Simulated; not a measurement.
## Y on Mo(100): change of the work function

How does Y on the top site change the work function of Mo(100) as the layer fills?

Method: plane-wave DFT, PBE, built-in PAW, in the first sound run; inputs show where later runs differ.

### 1. Starting point

The cell holds 5 atoms: 5 Mo. Its edges and angles: a = 3.150 Å, b = 3.150 Å, c = 24.300 Å, α = 90.0°, β = 90.0°, γ = 90.0°. Vacuum lies along c.

### 2. The clean slab

The bare slab comes first, as the zero from which every change is counted. The two lowest layers are held at bulk places and the upper ones relax. The dipole correction removes the false field that a one-sided slab makes across the periodic vacuum, so each face gets a flat vacuum level of its own.

File input.yaml:

```yaml
crystal:
  lattice:
    - [3.15, 0.0, 0.0]
    - [0.0, 3.15, 0.0]
    - [0.0, 0.0, 24.3]
  atoms:
    - { symbol: Mo, position: [0.0, 0.0, 0.3703703704] }
    - { symbol: Mo, position: [0.5, 0.5, 0.4351851852] }
    - { symbol: Mo, position: [0.0, 0.0, 0.5] }
    - { symbol: Mo, position: [0.5, 0.5, 0.5648148148] }
    - { symbol: Mo, position: [0.0, 0.0, 0.6296296296] }
kpoints:
  mp_grid: { grid: [10, 10, 1] }
hamiltonian:
  xc: pbe
scf:
  occupations: { method: fermi_dirac, width: 0.1 }
  convergence: { dr2_threshold: 1.0e-08 }
efield:
  axis: 3
  dipole_correction: true
  ramp_position: 0.97
  ramp_width: 0.06
relax:
  f_tol: 0.02
  max_steps: 60
  constraints: [{ sites: [0, 1] }]
output:
  write_potential: true
  write_density: true
  volumetric_format: npy
```

The run is started by

```console
dft run input.yaml --threads 4 --pin off --max-ram 12288MiB --backend cpu --events-out ev --progress --plain --runs-dir out
```

Numbers of over 12 decimals in the logs are rounded to 6 here.

What it wrote:

```text
Engine: dft, aarch64-unknown-linux-gnu
Pseudopotentials: kind: paw
Pseudopotential: Mo, paw, valence charge 14, recommended cutoff 420 eV (normal), Mo.paw
Functional definition: PBE
  parameter kappa = 0.804
  parameter beta = 0.066725
  exchange = pbe_x(kappa = kappa, mu = beta*pi^2/3)
  correlation = pbe_c(beta = beta)
Crystal: 5 atoms, lattice volume = 241.117 Å³
Basis set: ecut = 420 eV, 4761 PW (Γ), exchange–correlation on 48×48×360 points (8 copies of the dense FFT grid, shifted against one another)
Bands: 42, of which v1, the nominal top of the filled ones, is band 35 counted from 1 (34 counted from 0)
Symmetry: 8 space group operations
k-points: 21 of 100
Non-local potential: Mo, projectors of the file, l = 0: 3, l = 1: 2, l = 2: 2, l = 3: 1
PAW form: soft (Blöchl's): semilocal exchange-correlation on the pseudo side does not see the compensation charge
PAW one-centre angular grid: Mo, 590 points (default); XC on 64 Gauss nodes
Initial density: superposition of atomic densities (neutral atoms: chi_scale 0, normalization atom), corrected by the library's trained network
Initial wavefunctions: pseudopotential atomic-orbital guess
Functional: x = pbe(κ = 0.804, μ = 0.219515), c = pbe(β = 0.066725)
SCF iter   1: F=—  HF=-24775.896444 eV  |F-HF|=—  |Δ(HF+E_count)|=         —  Δρ=7.96e-3  dr2=5.79e-1  ethr=1.77e-3  p=0.000 e·Å  D=1.23e-14 V/Å  ΔV_dip=-0.00 eV  dr2_dipole=1.33e-8  V_vac-E_F(+/−)=4.02/4.02 eV  ⟨swp⟩=8.5  Hψ=4171  notcnv=0
efield: sawtooth ramp at fractional position 0.9700 (set: `efield.ramp_position`, or a place that a band, a saddle search or an elastic batch's reference lends), width 0.0600; the density the first Hamiltonian is built on has a dipole p = 0.000 e·Å; the dipole correction subtracts the counter field D = 1.23e-14 V/Å, which shifts the + side's vacuum level by -0.00 eV against the − side's; the planar-averaged density in the ramp window peaks in size at 8.8e-6 e/Å³
preconditioner: auto → LDOS  [metal: Δε(μ)=0.010 eV  Ē_g=3.489 eV  σ=0.100 eV  W_gap=0.03  n_scr=44 (ndim 8)  ℏωp=13.1 eV  f_vac=0.585  D(μ)=7.62/eV (n_scr^D=62)  β→1.0]
SCF iter   2: F=—  HF=-24775.865446 eV  |F-HF|=—  |Δ(HF+E_count)|=   3.10e-2  Δρ=3.98e-3  dr2=7.06e-2  ethr=8.27e-4  p=-0.000 e·Å  D=-1.97e-6 V/Å  ΔV_dip=0.00 eV  dr2_dipole=3.27e-8  V_vac-E_F(+/−)=3.96/3.96 eV  ⟨swp⟩=2.1  Hψ=1189  notcnv=0
SCF iter   3: F=—  HF=-24775.861371 eV  |F-HF|=—  |Δ(HF+E_count)|=   4.08e-3  Δρ=1.53e-3  dr2=1.08e-2  ethr=1.01e-4  p=-0.000 e·Å  D=-1.78e-6 V/Å  ΔV_dip=0.00 eV  dr2_dipole=7.63e-10  V_vac-E_F(+/−)=3.96/3.96 eV  ⟨swp⟩=2.0  Hψ=1276  notcnv=0
SCF iter   4: F=—  HF=-24775.860742 eV  |F-HF|=—  |Δ(HF+E_count)|=   6.29e-4  Δρ=3.16e-4  dr2=7.11e-4  ethr=1.54e-5  p=-0.000 e·Å  D=-9.45e-7 V/Å  ΔV_dip=0.00 eV  dr2_dipole=2.12e-12  V_vac-E_F(+/−)=3.97/3.97 eV  ⟨swp⟩=2.2  Hψ=1152  notcnv=0
SCF iter   5: F=—  HF=-24775.860755 eV  |F-HF|=—  |Δ(HF+E_count)|=   1.39e-5  Δρ=9.32e-5  dr2=3.12e-5  ethr=1.02e-6  p=-0.000 e·Å  D=-5.14e-7 V/Å  ΔV_dip=0.00 eV  dr2_dipole=4.66e-13  V_vac-E_F(+/−)=3.97/3.97 eV  ⟨swp⟩=2.2  Hψ=1159  notcnv=0
SCF iter   6: F=—  HF=-24775.860792 eV  |F-HF|=—  |Δ(HF+E_count)|=   3.63e-5  Δρ=3.51e-5  dr2=4.28e-6  ethr=4.45e-8  p=-0.000 e·Å  D=-1.99e-7 V/Å  ΔV_dip=0.00 eV  dr2_dipole=3.36e-14  V_vac-E_F(+/−)=3.97/3.97 eV  ⟨swp⟩=2.5  Hψ=1330  notcnv=0
SCF iter   7: F=—  HF=-24775.861109 eV  |F-HF|=—  |Δ(HF+E_count)|=   3.18e-4  Δρ=1.21e-5  dr2=1.27e-6  ethr=6.11e-9  p=-0.000 e·Å  D=-8.84e-8 V/Å  ΔV_dip=0.00 eV  dr2_dipole=1.07e-11  V_vac-E_F(+/−)=3.97/3.97 eV  ⟨swp⟩=2.4  Hψ=1474  notcnv=0
SCF iter   8: F=—  HF=-24775.861110 eV  |F-HF|=—  |Δ(HF+E_count)|=   5.38e-7  Δρ=3.87e-6  dr2=7.60e-8  ethr=1.81e-9  p=-0.000 e·Å  D=-4.54e-8 V/Å  ΔV_dip=0.00 eV  dr2_dipole=6.26e-13  V_vac-E_F(+/−)=3.97/3.97 eV  ⟨swp⟩=2.4  Hψ=1373  notcnv=0
SCF iter   9: F=—  HF=-24775.861110 eV  |F-HF|=—  |Δ(HF+E_count)|=   1.22e-7  Δρ=1.46e-6  dr2=1.25e-8  ethr=1.43e-11  p=-0.000 e·Å  D=-3.38e-8 V/Å  ΔV_dip=0.00 eV  dr2_dipole=1.81e-12  V_vac-E_F(+/−)=3.97/3.97 eV  ⟨swp⟩=11.0  Hψ=6632  notcnv=0
SCF iter  10: F=-24775.861110 eV  HF=-24775.861110 eV  |F-HF|=1.45e-9  |Δ(HF+E_count)|=   8.41e-9  Δρ=6.26e-7  dr2=2.95e-9  ethr=1.43e-11  p=-0.000 e·Å  D=-6.17e-9 V/Å  ΔV_dip=0.00 eV  dr2_dipole=1.40e-13  V_vac-E_F(+/−)=3.97/3.97 eV  ⟨swp⟩=9.7  Hψ=5885  notcnv=0
SCF 1 converged in 10 iterations: F = -24775.861110 eV  dr2 = 2.95e-9
  greatest PAW one-centre occupation: 0.998 electrons in one spin orbital (limit 2), on the Mo atom at site 0 (counted from 0), in its partial waves of l = 0
relax step   1: F+E_penalty+E_count = -24775.86111004 eV  Δ(F+E_penalty+E_count) = +0.000e0 eV  max|allowed force component| = 1.258e0 eV/Å  Δτ_max = 0.0000 Å  (10 SCF iters, accepted)
Initial density: handed on by an earlier stage of this run
Initial wavefunctions: those handed on with the density
iter 1 solved again at ethr=2.37e-3 eV; its pass at ethr=3.10e-3 eV (dr2=1.66e0 eV) is discarded
SCF iter   1: F=—  HF=-24775.979127 eV  |F-HF|=—  |Δ(HF+E_count)|=         —  Δρ=1.17e-2  dr2=2.03e0  ethr=2.37e-3  p=-0.000 e·Å  D=-4.16e-7 V/Å  ΔV_dip=0.00 eV  dr2_dipole=5.84e-1  V_vac-E_F(+/−)=4.00/4.00 eV  ⟨swp⟩=1.1  Hψ=3340  notcnv=0
efield: sawtooth ramp at fractional position 0.9700 (set: `efield.ramp_position`, or a place that a band, a saddle search or an elastic batch's reference lends), width 0.0600; the density the first Hamiltonian is built on has a dipole p = -0.000 e·Å; the dipole correction subtracts the counter field D = -4.16e-7 V/Å, which shifts the + side's vacuum level by +0.00 eV against the − side's; the planar-averaged density in the ramp window peaks in size at 1.8e-6 e/Å³
preconditioner: auto → LDOS  [metal: Δε(μ)=0.005 eV  Ē_g=3.639 eV  σ=0.100 eV  W_gap=0.01  n_scr=44 (ndim 8)  ℏωp=13.1 eV  f_vac=0.593  D(μ)=6.70/eV (n_scr^D=44)  β→1.0]
SCF iter   2: F=—  HF=-24775.937712 eV  |F-HF|=—  |Δ(HF+E_count)|=   4.14e-2  Δρ=5.66e-3  dr2=1.87e-1  ethr=2.37e-3  p=0.000 e·Å  D=1.73e-4 V/Å  ΔV_dip=-0.00 eV  dr2_dipole=6.37e-3  V_vac-E_F(+/−)=3.96/3.96 eV  ⟨swp⟩=2.5  Hψ=1354  notcnv=0
SCF iter   3: F=—  HF=-24775.931869 eV  |F-HF|=—  |Δ(HF+E_count)|=   5.84e-3  Δρ=4.14e-3  dr2=1.12e-1  ethr=2.67e-4  p=-0.000 e·Å  D=-6.70e-6 V/Å  ΔV_dip=0.00 eV  dr2_dipole=1.00e-3  V_vac-E_F(+/−)=3.97/3.97 eV  ⟨swp⟩=2.5  Hψ=1601  notcnv=0
SCF iter   4: F=—  HF=-24775.923095 eV  |F-HF|=—  |Δ(HF+E_count)|=   8.77e-3  Δρ=1.44e-3  dr2=1.58e-2  ethr=1.60e-4  p=0.000 e·Å  D=3.04e-4 V/Å  ΔV_dip=-0.01 eV  dr2_dipole=3.72e-4  V_vac-E_F(+/−)=3.96/3.97 eV  ⟨swp⟩=2.1  Hψ=1126  notcnv=0
[...]
SCF iter   7: F=—  HF=-24775.989979 eV  |F-HF|=—  |Δ(HF+E_count)|=   3.18e-4  Δρ=1.23e-5  dr2=1.13e-6  ethr=5.41e-9  p=0.005 e·Å  D=3.99e-3 V/Å  ΔV_dip=-0.10 eV  dr2_dipole=1.51e-7  V_vac-E_F(+/−)=3.89/3.99 eV  ⟨swp⟩=2.3  Hψ=1363  notcnv=0
SCF iter   8: F=—  HF=-24775.989979 eV  |F-HF|=—  |Δ(HF+E_count)|=   1.04e-7  Δρ=4.39e-6  dr2=1.67e-7  ethr=1.61e-9  p=0.005 e·Å  D=3.88e-3 V/Å  ΔV_dip=-0.09 eV  dr2_dipole=3.28e-9  V_vac-E_F(+/−)=3.90/3.99 eV  ⟨swp⟩=2.3  Hψ=1290  notcnv=0
SCF iter   9: F=—  HF=-24775.989979 eV  |F-HF|=—  |Δ(HF+E_count)|=   2.13e-8  Δρ=2.00e-6  dr2=3.00e-8  ethr=2.39e-10  p=0.005 e·Å  D=3.85e-3 V/Å  ΔV_dip=-0.09 eV  dr2_dipole=7.96e-10  V_vac-E_F(+/−)=3.90/3.99 eV  ⟨swp⟩=2.5  Hψ=1323  notcnv=0
SCF iter  10: F=-24775.989979 eV  HF=-24775.989979 eV  |F-HF|=1.08e-9  |Δ(HF+E_count)|=   1.72e-8  Δρ=6.73e-7  dr2=2.60e-9  ethr=1.43e-11  p=0.005 e·Å  D=3.84e-3 V/Å  ΔV_dip=-0.09 eV  dr2_dipole=6.32e-10  V_vac-E_F(+/−)=3.90/3.99 eV  ⟨swp⟩=10.0  Hψ=6312  notcnv=0
SCF 3 converged in 10 iterations: F = -24775.989979 eV  dr2 = 2.60e-9
relax step   3: F+E_penalty+E_count = -24775.98997880 eV  Δ(F+E_penalty+E_count) = -6.816e-2 eV  max|allowed force component| = 1.330e-1 eV/Å  Δτ_max = 0.0753 Å  (10 SCF iters, accepted)
[...]
relax step   4: F+E_penalty+E_count = -24775.99113233 eV  Δ(F+E_penalty+E_count) = -1.154e-3 eV  max|allowed force component| = 7.397e-2 eV/Å  Δτ_max = 0.0448 Å  (10 SCF iters, accepted)
SCF iter   1: F=—  HF=-24775.993318 eV  |F-HF|=—  |Δ(HF+E_count)|=         —  Δρ=1.89e-3  dr2=5.69e-2  ethr=8.38e-4  p=0.005 e·Å  D=3.92e-3 V/Å  ΔV_dip=-0.10 eV  dr2_dipole=1.53e-2  V_vac-E_F(+/−)=3.89/3.99 eV  ⟨swp⟩=2.0  Hψ=1318  notcnv=0
efield: sawtooth ramp at fractional position 0.9700 (set: `efield.ramp_position`, or a place that a band, a saddle search or an elastic batch's reference lends), width 0.0600; the density the first Hamiltonian is built on has a dipole p = 0.005 e·Å; the dipole correction subtracts the counter field D = 3.92e-3 V/Å, which shifts the + side's vacuum level by -0.10 eV against the − side's; the planar-averaged density in the ramp window peaks in size at 6.0e-7 e/Å³
preconditioner: auto → LDOS  [metal: Δε(μ)=0.021 eV  Ē_g=3.591 eV  σ=0.100 eV  W_gap=0.05  n_scr=44 (ndim 8)  ℏωp=13.1 eV  f_vac=0.591  D(μ)=7.33/eV (n_scr^D=54)  β→1.0]
SCF iter   2: F=—  HF=-24775.992260 eV  |F-HF|=—  |Δ(HF+E_count)|=   1.06e-3  Δρ=7.92e-4  dr2=5.94e-3  ethr=8.12e-5  p=0.006 e·Å  D=4.33e-3 V/Å  ΔV_dip=-0.11 eV  dr2_dipole=8.14e-4  V_vac-E_F(+/−)=3.88/3.99 eV  ⟨swp⟩=1.1  Hψ=1052  notcnv=0
SCF iter   3: F=—  HF=-24775.992177 eV  |F-HF|=—  |Δ(HF+E_count)|=   8.25e-5  Δρ=7.74e-4  dr2=3.70e-3  ethr=8.48e-6  p=0.006 e·Å  D=4.15e-3 V/Å  ΔV_dip=-0.10 eV  dr2_dipole=5.37e-5  V_vac-E_F(+/−)=3.89/3.99 eV  ⟨swp⟩=2.6  Hψ=1457  notcnv=0
SCF iter   4: F=—  HF=-24775.991882 eV  |F-HF|=—  |Δ(HF+E_count)|=   2.95e-4  Δρ=1.19e-4  dr2=7.40e-5  ethr=5.28e-6  p=0.006 e·Å  D=4.14e-3 V/Å  ΔV_dip=-0.10 eV  dr2_dipole=2.26e-8  V_vac-E_F(+/−)=3.89/3.99 eV  ⟨swp⟩=2.2  Hψ=1129  notcnv=0
SCF iter   5: F=—  HF=-24775.991881 eV  |F-HF|=—  |Δ(HF+E_count)|=   9.30e-7  Δρ=2.70e-5  dr2=3.87e-6  ethr=1.06e-7  p=0.005 e·Å  D=4.06e-3 V/Å  ΔV_dip=-0.10 eV  dr2_dipole=7.68e-10  V_vac-E_F(+/−)=3.89/3.99 eV  ⟨swp⟩=2.7  Hψ=1339  notcnv=0
SCF iter   6: F=—  HF=-24775.992197 eV  |F-HF|=—  |Δ(HF+E_count)|=   3.15e-4  Δρ=8.42e-6  dr2=3.97e-7  ethr=5.52e-9  p=0.005 e·Å  D=3.98e-3 V/Å  ΔV_dip=-0.10 eV  dr2_dipole=4.19e-8  V_vac-E_F(+/−)=3.89/3.99 eV  ⟨swp⟩=2.5  Hψ=1459  notcnv=0
SCF iter   7: F=—  HF=-24775.992197 eV  |F-HF|=—  |Δ(HF+E_count)|=   2.16e-7  Δρ=4.88e-6  dr2=1.79e-7  ethr=5.67e-10  p=0.005 e·Å  D=3.91e-3 V/Å  ΔV_dip=-0.10 eV  dr2_dipole=1.47e-8  V_vac-E_F(+/−)=3.89/3.99 eV  ⟨swp⟩=2.8  Hψ=1652  notcnv=0
SCF iter   8: F=—  HF=-24775.992197 eV  |F-HF|=—  |Δ(HF+E_count)|=   1.90e-8  Δρ=1.42e-6  dr2=1.20e-8  ethr=2.55e-10  p=0.005 e·Å  D=3.88e-3 V/Å  ΔV_dip=-0.09 eV  dr2_dipole=1.13e-11  V_vac-E_F(+/−)=3.90/3.99 eV  ⟨swp⟩=2.4  Hψ=1339  notcnv=0
SCF iter   9: F=-24775.992197 eV  HF=-24775.992197 eV  |F-HF|=4.69e-10  |Δ(HF+E_count)|=   9.20e-9  Δρ=5.60e-7  dr2=2.80e-9  ethr=1.43e-11  p=0.005 e·Å  D=3.86e-3 V/Å  ΔV_dip=-0.09 eV  dr2_dipole=4.75e-12  V_vac-E_F(+/−)=3.90/3.99 eV  ⟨swp⟩=9.6  Hψ=6205  notcnv=0
SCF 5 converged in 9 iterations: F = -24775.992197 eV  dr2 = 2.80e-9
relax step   5: F+E_penalty+E_count = -24775.99219688 eV  Δ(F+E_penalty+E_count) = -1.065e-3 eV  max|allowed force component| = 2.880e-3 eV/Å  Δτ_max = 0.0189 Å  (9 SCF iters, accepted)
NSCF: frozen V_eff on 21 k-points
the band table was solved once a step of the walk had ended and its energy, with any forces and stress, was formed, with the checks that follow a solve (4076 applications of the Hamiltonian). They found nothing against the state; the energy, forces and stress were not computed again (output.eigenvalues in the input reference)
WARN: The output density's exchange-correlation potential varies sharply where the density is thin. Do not read a vacuum level from v_tot or v_xc, or from such a field of the output density. On a cell that repeats whose density bears no net charge and no dipole along the vacuum's axis use v_es (v_loc + v_h of the components); under efield.dipole_correction with no amplitude use v_es + v_field, which holds any externa [...]
SCF converged after 9 iterations
Free energy (F): -24775.992197 eV
Harris-Foulkes:  -24775.992197 eV  (|F-HF|=4.69e-10)
Internal energy: -24775.766168 eV  (E = F + TS)
E sigma→0 (E₀):  -24775.879182 eV
Entropy (-TS):   -0.226029 eV (-45.206 meV/atom)
Fermi energy:    4.231401 eV
Dipole field:    D = 0.003862 V/Å  (p = 0.005145 e·Å, saw-weighted, corrected)
Work function:   Φ+ = 3.8960 eV   Φ− = 3.9899 eV
Levels:          The Fermi level and band energies are counted from a zero that moves with the ramp; work functions are not
--- Per-component energies (eV) ---
  E_band       = -1435.687095
  E_kinetic    = 2198.460837
  E_local      = -88403.848592  (includes V_loc(G=0)·N_el)
  E_nonlocal   = 718.411368
  E_hartree    = 42955.055691
  E_xc         = -912.031080
  E_vxc        = -1137.644111  (∫ρ·V_xc dr)
  E_paw        = -16007.338040  (= ΣΔE_a)
  E_vpaw       = -721.196468  (= ΣTr[D̂ρ^β])
  E_aug_tail   = 0.000214  (compensation charges beyond the density's cutoff)
  E_efield     = 0.000010  (sawtooth field / dipole correction)
  E_vefield    = 0.007419  (∫n·V_field dr)
  E_ewald      = 34675.523425
  E_smearing   = -0.226029  (= −TS)
  E_closure    = -0.000000  (closes the sum)
  Σ components = -24775.992197   (vs F -24775.992197, Δ=0.00e0)
--- Forces (eV/Å), atoms counted from 1 ---
  atom   1  Mo    -0.00000000     0.00000000     1.03581002
  atom   2  Mo    -0.00000000     0.00000000    -1.03138650
  atom   3  Mo     0.00000000     0.00000000    -0.00086024
  atom   4  Mo    -0.00000000     0.00000000    -0.00067823
  atom   5  Mo     0.00000000     0.00000000    -0.00288032
  max |Σ_I F_I| component: 4.73e-6 eV/Å
--- Band table (eV; the first three rows and the last of 21) ---
  k-point 0: bands = [... 31 lower, 3.4378, 3.4378, 3.9393, 4.0772, 4.1522, 4.1644, 4.1644, 4.2014, ... 3 higher]
  k-point 1: bands = [... 31 lower, 3.4407, 3.5693, 3.6894, 3.7174, 4.1919, 4.3343, 4.6194, 4.8258, ... 3 higher]
  k-point 2: bands = [... 31 lower, 3.1462, 3.4134, 3.4406, 3.5596, 4.5981, 4.7522, 4.8625, 4.9135, ... 3 higher]
  k-point 20: bands = [... 31 lower, 3.5901, 3.5901, 5.6610, 5.7593, 6.0472, 6.0472, 6.2075, 6.3636, ... 3 higher]
--- Relaxed structure (5 steps of the walk, 5 accepted, 0 SCFs on fresh bases) ---
  F+E_penalty+E_count = -24775.99219688 eV   max|allowed force component| = 2.880e-3 eV/Å
  atoms:
    - { symbol: Mo, position: [0.0, 0.0, 0.3703703704] }
    - { symbol: Mo, position: [0.5, 0.5, 0.4351851852] }
    - { symbol: Mo, position: [0, 0.0, 0.498811] }
    - { symbol: Mo, position: [0.5, 0.5, 0.566478] }
    - { symbol: Mo, position: [0, 0.0, 0.623523] }
```

Wall time 26 s (4 threads of Arm Neoverse V1, shared host); peak memory 0.62 GiB; 1.7 min of CPU time.

Relaxation path:

| step | energy less that of the first step (eV) | largest force component (eV/Å) |
| --- | --- | --- |
| 1 | 0.0000 | 1.2580 |
| 2 | -0.0607 | 1.1238 |
| 3 | -0.1289 | 0.1330 |
| 4 | -0.1300 | 0.0740 |
| 5 | -0.1311 | 0.0029 |

The run keeps the 8 symmetry operations that it works with, so distortions that break them were not tested.

The atoms that moved most (Å):

| atom | dx | dy | dz | length |
| --- | --- | --- | --- | --- |
| Mo5 | 0.000 | 0.000 | -0.148 | 0.148 |
| Mo4 | 0.000 | 0.000 | 0.040 | 0.040 |
| Mo3 | 0.000 | 0.000 | -0.029 | 0.029 |

Numbers from this step:

```yaml
energy_at_zero_smearing: -24775.8792 eV
work_function_upper_face: 3.896 eV
work_function_lower_face: 3.990 eV
dipole_along_the_normal: 0.005145 e·Å
step_between_the_vacuum_levels: -0.09384 eV
```

Running mean over 1.575 Å of the planar mean; the ramp of the sawtooth is left out. Table of electron's electrostatic potential energy less the Fermi level by z:

| z (Å) | electron's electrostatic potential energy less the Fermi level (eV) |
| --- | --- |
| 3.0 | 3.99 |
| 3.5 | 3.99 |
| 4.0 | 3.99 |
| 4.5 | 3.99 |
| 5.0 | 3.98 |
| 5.5 | 3.96 |
| 6.0 | 3.90 |
| 6.5 | 3.73 |
| 7.0 | 3.24 |
| 7.5 | 1.69 |
| 8.0 | -2.54 |
| 8.5 | -8.21 |
| 9.0 | -11.5 |
| 9.5 | -12.3 |
| 10.0 | -12.5 |
| 10.5 | -12.7 |
| 11.0 | -13.0 |
| 11.5 | -13.1 |
| 12.0 | -12.9 |
| 12.5 | -12.3 |
| 13.0 | -12.1 |
| 13.5 | -12.6 |
| 14.0 | -14.0 |
| 14.5 | -14.5 |
| 15.0 | -13.2 |
| 15.5 | -9.79 |
| 16.0 | -4.27 |
| 16.5 | 0.745 |
| 17.0 | 2.92 |
| 17.5 | 3.56 |
| 18.0 | 3.78 |
| 18.5 | 3.86 |
| 19.0 | 3.88 |
| 19.5 | 3.89 |
| 20.0 | 3.89 |
| 20.5 | 3.90 |
| 21.0 | 3.90 |

The relaxation took 5 steps and lowered the energy by 0.13 eV; the largest force on the free atoms ends at 0.0029 eV/Å.

The work function of the upper face is 3.90 eV.

(Part 1 of 4 ends here.)

[Logs are printed without paths, hosts, clocks, repeated set-up lines and the standing remarks that a program may print on its own settings, such as how far it seeks lower states.]

[Hosts, paths, dates, database ids (printed as entryN), source tags and the programs' standing remarks are cut or masked in the printed files.]

[Maps of the electrostatic potential energy from the program leave out the sawtooth potential of an applied field or a dipole correction, so their vacuum need not be flat; planar profiles and work functions include it.]
